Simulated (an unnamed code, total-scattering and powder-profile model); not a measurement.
## MgPbO₂: G(r) from the structure

Space group P3m1 (no. 156), a = 3.4278 Å, c = 6.3268 Å.

```csv
site,atom,x,y,z
1a,Pb,0,0,0.0094
1c,Mg,2/3,1/3,0.5057
1a,O,0,0,0.4368
1c,O,2/3,1/3,0.8265
```

A made-up structure: cell and coordinates come from a PBEsol relaxation of a made-up starting structure.

Simulated PDF in the usual small-box form: Gaussian pair peaks weighted by bi bj/⟨b⟩² (atomic numbers for X-rays), the baseline −4πρ₀r, resolution damping and a Fourier cut at Qmax. Settings: neutron weights, Uiso Pb 0.0036, Mg 0.0054, O 0.0065 Å², Qmax 25 Å⁻¹, Qdamp 0.017 Å⁻¹, Qbroad 0.01 Å⁻¹, δ₂ 2.5 Å², r up to 8.0 Å.

Predict G(r) up to 8 Å.

| maximum (Å) | G (Å⁻²) | heaviest pairs near it |
| --- | --- | --- |
| 2.02 | 2.1 | Mg–O 2.027 Å, 4 per Mg on average |
| 2.30 | 2.4 | Pb–O 2.293 Å, 3 per Pb on average |
| 2.65 | -1.0 | Pb–O 2.704 Å, 1 per Pb on average |
| 3.43 | 5.7 | Pb–Pb 3.428 Å, 6 per Pb on average; O–O 3.428 Å, 6 per O on average; Mg–Mg 3.428 Å, 6 per Mg on average |
| 3.73 | 1.8 | Pb–Mg 3.711 to 3.752 Å, 6 per Pb on average; Pb–O 3.623 Å, 1 per Pb on average |
| 4.03 | 1.1 | Mg–O 3.983 Å, 9 per Mg on average; Pb–O 4.124 Å, 3 per Pb on average |

Weights bi bj/⟨b⟩² an atom pair: Pb–Pb 2.03, Pb–Mg 1.16, Pb–O 1.25, Mg–Mg 0.66, Mg–O 0.72, O–O 0.77.

Further pairs under 3.3 Å, not among the heaviest above: O–O 3.161 Å, 3 per O.

Maxima of clear prominence from the shortest distance on, r in Å (G in Å⁻²): 2.02 (2.1), 2.30 (2.4), 2.65 (-1.0), 3.43 (5.7), 3.73 (1.8), 4.03 (1.1), 4.34 (1.5), 5.03 (1.8), 5.41 (1.0), 6.08 (1.8), 6.49 (0.1), 7.21 (8.0), 7.80 (2.0).

Cost of the run (unnamed code, cell relaxation, PBEsol, MgPbO2, 4 atoms, k-mesh 8×8×5, cutoff 420 eV): 13 s of wall time on 4 threads of Arm Neoverse V2, shared host.

[Logs are printed without paths, hosts, clocks, repeated set-up lines and the standing remarks that a program may print on its own settings, such as how far it seeks lower states.]

[A formula made up here can match a known compound.]
